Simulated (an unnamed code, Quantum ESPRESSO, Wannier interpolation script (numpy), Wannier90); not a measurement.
# 2H MoBr2 monolayer: anisotropy of the anomalous Hall effect, part 2 of 2

Aim: see how the Hall vector of 2H MoBr2 monolayer follows the direction of the moments.

unnamed code; PBE with U = 1 eV on Mo, plane waves, spinors with spin–orbit coupling; Wannier interpolation.

So far. Step 7 (Berry-phase sums): On the meshes from coarse to fine the spin Hall component z:xy at 100 K reads 0.274, 0.268 and 0.270 (hbar/e) e²/h. The last step changes it by under 1 %, so at the Fermi energy the sum has settled for this model.

### 8. The state with spin–orbit coupling, the unnamed code

Level of this step: PBE+U plane-wave DFT on spinors with spin-orbit coupling, norm-conserving fully relativistic potentials (unnamed code).

The moments are set along another axis, and the chain is run anew.

Starting order: parallel moments, majority spin along (1.00, 0.00, 0.00).

File input.yaml:

```yaml
crystal:
  lattice:
    - [3.5563120748, 0.0, 0.0]
    - [-1.7781560374, 3.0798566005, 0.0]
    - [0.0, 0.0, 16.55]
  atoms:
    - { symbol: Mo, position: [0.0, 0.0, 0.5], spin: 2.0, spin_axis: [1.0, 0.0, 0.0] }
    - { symbol: Br, position: [0.3333333333, 0.6666666667, 0.6040819215] }
    - { symbol: Br, position: [0.3333333333, 0.6666666667, 0.3959180785] }
kpoints:
  mp_grid: { grid: [7, 7, 1] }
  band_path:
    path:
      - [0.0, 0.0, 0.0]
      - [0.5, 0.0, 0.0]
      - [0.3333333333, 0.3333333333, 0.0]
      - [0.0, 0.0, 0.0]
    npoints: 15
scf:
  occupations: { method: fermi_dirac, width: 0.05 }
  n_extra_bands: 10
  max_iter: 120
hamiltonian:
  xc: pbe
  pseudopotentials: { kind: nc_fr }
  hubbard: { sites: [{ species: Mo, l: d, u_eff: 1.0 }] }
magnetization:
  noncollinear: true
  spin_orbit: true
basis:
  ecutwfc: 870.0
output:
  write_bands: true
  eigenvalues: true
checkpoint:
  write: ck
```

On the command line:

```sh
$ dft run input.yaml --threads 4 --pin off --max-ram 10240MiB --backend cpu --events-out ev --progress --plain --runs-dir out
```

Numbers of over 12 decimals in the logs are rounded to 6 here.

Log:

```text
[...]
Crystal: 3 atoms, lattice volume = 181.271 Å³
Basis set: ecut = 870 eV, 10669 PW (Γ)
Bands: 38, of which v1, the nominal top of the filled ones, is band 28 counted from 1 (27 counted from 0)
Symmetry: 2 space group operations + 2 with time reversal
[...]
k-points: 16 of 49 (time reversal used)
[...]
k-point 0: bands = [... 24 lower, -0.7642, 0.6652, 0.9318, 0.9319, 1.4402, 1.4435, 2.2735, 2.2751, ... 6 higher]
  k-point 1: bands = [... 24 lower, -0.9142, 0.6152, 0.7721, 0.8551, 1.3969, 1.7186, 2.2137, 2.2939, ... 6 higher]
  k-point 2: bands = [... 24 lower, -1.1939, 0.3784, 0.8268, 0.8320, 1.7544, 2.1753, 2.3850, 2.5719, ... 6 higher]
  k-point 15: bands = [... 24 lower, -1.0922, 0.5223, 0.8102, 1.0944, 1.9111, 2.4078, 2.4889, 2.7559, ... 6 higher]
Occupation matrices written to <dir>
[key lines of the parts left out:]
SCF converged after 16 iterations
Magnetization: |M| = 1.9931 μB,  M = (+1.9931, +0.0000, -0.0000) μB
Free energy (F): -2767.362118 eV
Fermi energy:    1.438135 eV
```

The job ended after 57 s (4 threads of Arm Neoverse V2, shared host; peak memory 2.3 GiB; 3.7 min of CPU time).

Numbers from this step:

| Item | Value |
| --- | --- |
| Fermi energy | 1.438 eV |
| magnetization | 1.993 μB |

The run ends ferromagnetic, in the typed pattern.

### 9. Overlaps and projections

The Wannier step is made anew for this run.

Trial orbitals: Mo 5s, Mo 4d, Br 4s and Br 4p (28 spinor functions). The windows are counted from the Fermi energy of the run before: outer to 10.0 eV above it, frozen to 1.7 eV.

input.yaml, the sections that differ from step 8:

```yaml
kpoints:
  mp_grid: { grid: [7, 7, 1] }
checkpoint:
  read: ck
  post_process_only: true
output:
  wannier:
    kmesh: [5, 5, 1]
    projections:
      - { species: Mo, l: s, shell: 5 }
      - { species: Mo, l: d, shell: 4 }
      - { species: Br, l: s, shell: 4 }
      - { species: Br, l: p, shell: 4 }
    seedname: w
    disentanglement:
      window: [-16.12, 11.44]
      frozen_window: [-16.12, 3.14]
      conv_tol: 1.0e-07
      mix: 1.0
    minimise: true
    conv_tol: 1.0e-05
    max_iter: 1500
    write_tb: true
    ahc: { kmesh: [15, 15, 1], sigma_tolerance_s_per_cm: 10.0 }
# crystal, scf, hamiltonian, magnetization, basis: as in step 8
```

Log:

```text
[...]
Crystal: 3 atoms, lattice volume = 181.271 Å³
Basis set: ecut = 870 eV, 10669 PW (Γ)
Bands: 38, of which v1, the nominal top of the filled ones, is band 28 counted from 1 (27 counted from 0)
Symmetry: 2 space group operations + 2 with time reversal
[...]
k-points: 16 of 49 (time reversal used)
Projection manifold: j_resolved (fully-relativistic pseudo-atomic orbitals)
[...]
WARN: <dir> 406 periodic images of 396 elements of H(R) lie 4.88e-4 to 1.95e-3 Å beyond their element's nearest image, near the 9.77e-4 Å window within which an element is shared among its images; whether they share it moves the interpolated H(k) by 1.7e-2 eV (Frobenius norm, root mean square over the Brillouin zone); at the model's own mesh points H(k) does not change
[key lines of the parts left out:]
Magnetization: |M| = 1.9931 μB,  M = (+1.9931, +0.0000, -0.0000) μB
Free energy (F): -2767.362118 eV
Fermi energy:    1.438135 eV
```

Run time: 60 s. Hardware: 4 threads; peak memory 1.8 GiB.

This step gave:

```
gauge-invariant spread                         : 33.17 Å²
total spread                                   : 38.50 Å²
line searches of the spread                    : 221
subspace iterations                            : 82
mean miss of frozen states between mesh points : 0.002256 eV
```

The run warns that some states missed the solver's threshold; the test on the path below shows whether that reached the model.

### 10. Sums over the zone

The script again builds its own model from the overlaps and sums it.

File berry.in:

```
seed = w
model = projections
fermi_energy = 1.43813
temperature = 100
threads = 4
electrons = 20
moments = 1.373 0.000 -0.000  0.058 -0.000 -0.000  0.058 0.000 -0.000
meshes = 55 55 1  115 115 1  170 170 1
reduce_mesh = true
outer_window = -16.12 11.05
frozen_window = -16.12 3.39
subspace_iterations = 15
spread_steps = 150
start = atomic
broadening = 0.1
plane = -0.5 -0.5 -0.0  1 0 0  0 1 0
plane_points = 61
node_window = 0.2
node_mesh = 14
tight_binding_limit = true
bands_file = bands.tsv
path = 0 0 0  0.5 0 0  0.33333333 0.33333333 0  0 0 0
check_window = 1.5
```

On the command line:

```sh
$ python berry.py berry.in
```

Log:

```text
Wannier interpolation of Berry-phase quantities

 bands 58, functions 28, k-points 25 (5 5 1), neighbours 8
 states in the outer window: 46 to 49; frozen: 25 to 27
 subspace: Omega_I = 36.3914 A^2 after 15 iterations; least singular value of the projections 3.32e-01; spread descent 150 steps; share on the trial orbitals 0.9849
 total spread 42.4717 A^2
   n      centre (A)                     spread (A^2)
   1    0.0000    0.0622    8.2750     2.8220
   2    0.0000    0.0622    8.2750     2.8220
   3    0.0000   -0.0028    8.2750     1.7135
   4    0.0000   -0.0028    8.2750     1.7135
   5    0.0000   -0.0007    8.2750     1.4986
   6    0.0000   -0.0007    8.2750     1.4986
[...]
sums are averaged over 4 operations of the point group (2 with time reversal)
 Fermi level of the model for 20 electrons at 100 K: 1.4329 eV (-5 meV from the typed one)

 bands on the path within 1.5 eV of the Fermi level: miss against the run's own, r.m.s. 14.6 meV, largest 55 meV (684 levels)
 model ready after 4 s

 anomalous Hall conductivity at the Fermi level (S/cm)
   mesh            T = 0: yz          zx          xy    |  T: yz          zx          xy       seconds   points summed
   55   55    1         -1.4         0.0         0.0  |        -1.4         0.0         0.0       1.0      3025
  115  115    1         -1.4         0.0         0.0  |        -1.4         0.0         0.0       1.2      3600
  170  170    1         -1.4         0.0         0.0  |        -1.4         0.0         0.0       2.4      7675
 mesh 55 55 1: spin Hall z:xy x:yz y:zx      12.4      -2.8      -3.1; orbital     528.0    -150.5     519.9; Nernst   0.003   0.000   0.000
 mesh 115 115 1: spin Hall z:xy x:yz y:zx      12.3      -2.8      -3.1; orbital     527.6    -150.5     519.2; Nernst   0.004   0.000   0.000
 mesh 170 170 1: spin Hall z:xy x:yz y:zx      12.3      -2.8      -3.1; orbital     527.0    -150.5     520.3; Nernst   0.004   0.000   0.000
 without the off-diagonal position elements, mesh 115 115 1, at T:        -1.4         0.0         0.0
 largest part removed by the averaging on the shifted mesh 55 55 1 (noise of model and mesh): ahc 0, shc 0, ohc 2

 at the Fermi level, T = 100 K: states below 20.000, density of states 2.262 /eV a cell
 anomalous Nernst conductivity yz zx xy (A/(m K)):     0.004     0.000     0.000
 plasma energies xx yy zz (eV):    0.974    0.971    0.000
 spin moment of the model (muB):    1.993    0.000    0.000
 orbital moment about the atoms (muB):  -0.1215   0.0000   0.0000
 spin Hall conductivity ((hbar/e) S/cm); rows current, columns field
   x         0.0        0.0        0.0
             0.0        0.0       -2.8
             0.0        1.1        0.0
   y         0.0        0.0        4.1
             0.0        0.0        0.0
            -3.1        0.0        0.0
   z         0.0       12.3        0.0
           -17.9        0.0        0.0
             0.0        0.0        0.0
 orbital (atom-centred) Hall conductivity ((hbar/e) S/cm); rows current, columns field
   x         0.0        0.0        0.0
             0.0        0.0     -150.5
             0.0     -539.2        0.0
   y         0.0        0.0      151.6
             0.0        0.0        0.0
           520.3        0.0        0.0
   z         0.0      527.0        0.0
          -530.5        0.0        0.0
             0.0        0.0        0.0
 Berry curvature dipole D_ab:   0.0000   0.0000   0.0046   0.0000   0.0000   0.0000   0.0000   0.0000   0.0000

[...]
curvature map on 61 x 61 points: largest |Omega| x y z (A^2)        0.5        0.2       29.7

 touching points of neighbouring bands within 0.2 eV: 0 found (0 s; the search isn't exhaustive)
    k (fractional)              lower band  E-EF (eV)  Chern number

 done after 10 s
```

Wall time 11 s (4 threads); peak memory 0.14 GiB.

The model follows the run's bands within 1.5 eV of the Fermi energy to 15 meV r.m.s. and 55 meV at worst, inside the 50 and 400 meV that were set as limits.

The magnetic point group allows no Hall current in the plane, so the Hall and Nernst sums vanish at every filling.

### 11. The runs together

```csv
run,"Hall conductance, xy (e²/h)","Nernst conductance, xy (nA/K)","miss along the path near the Fermi energy, r.m.s. (eV)",core-minutes
"spin along (0.00, 0.00, 1.00)",-0.613,0.337,0.0159,-
"spin along (1.00, 0.00, 0.00)",0,0,0.0146,8.5
```

### 12. Summary of results

| Property | Result |
| --- | --- |
| Hall conductance, xy, spin along (0.00, 0.00, 1.00) | -0.613 e²/h |
| Hall conductance, xy, spin along (1.00, 0.00, 0.00) | 0 e²/h |

The sheet's Hall conductance is -0.613 e²/h with the spin along the normal and 0 e²/h with it in the plane, where the symmetry of this direction forbids it at every filling. Some of the Wannier steps also ran the program's own minimisation, which isn't used in the sums. The free energy is lowest for spin along (0.00, 0.00, 1.00), by 1.8 meV a cell; on these meshes that difference is a rough guide at best. Only the intrinsic part is computed; wherever there are carriers, scattering adds side-jump and skew parts of either sign. The typed magnetic state was kept; it was not shown to be the lowest, and a real sample may order otherwise.

[Logs and program files are shortened in this print: banners, set-up blocks, solver, clock and traceback lines can be left out without a mark of their own.]

[Logs are printed without paths, hosts, clocks, repeated set-up lines and the standing remarks that a program may print on its own settings, such as how far it seeks lower states.]

[Hosts, paths, dates, database ids (printed as entryN), source tags and the programs' standing remarks are cut or masked in the printed files.]

[Where a cell is said to come from a database of computed structures, the database is the Materials Project.]

[Lattice constants of own cells that a recipe calls measured were typed without a cited source.]

[This study's Quantum ESPRESSO runs used version 7.5.]
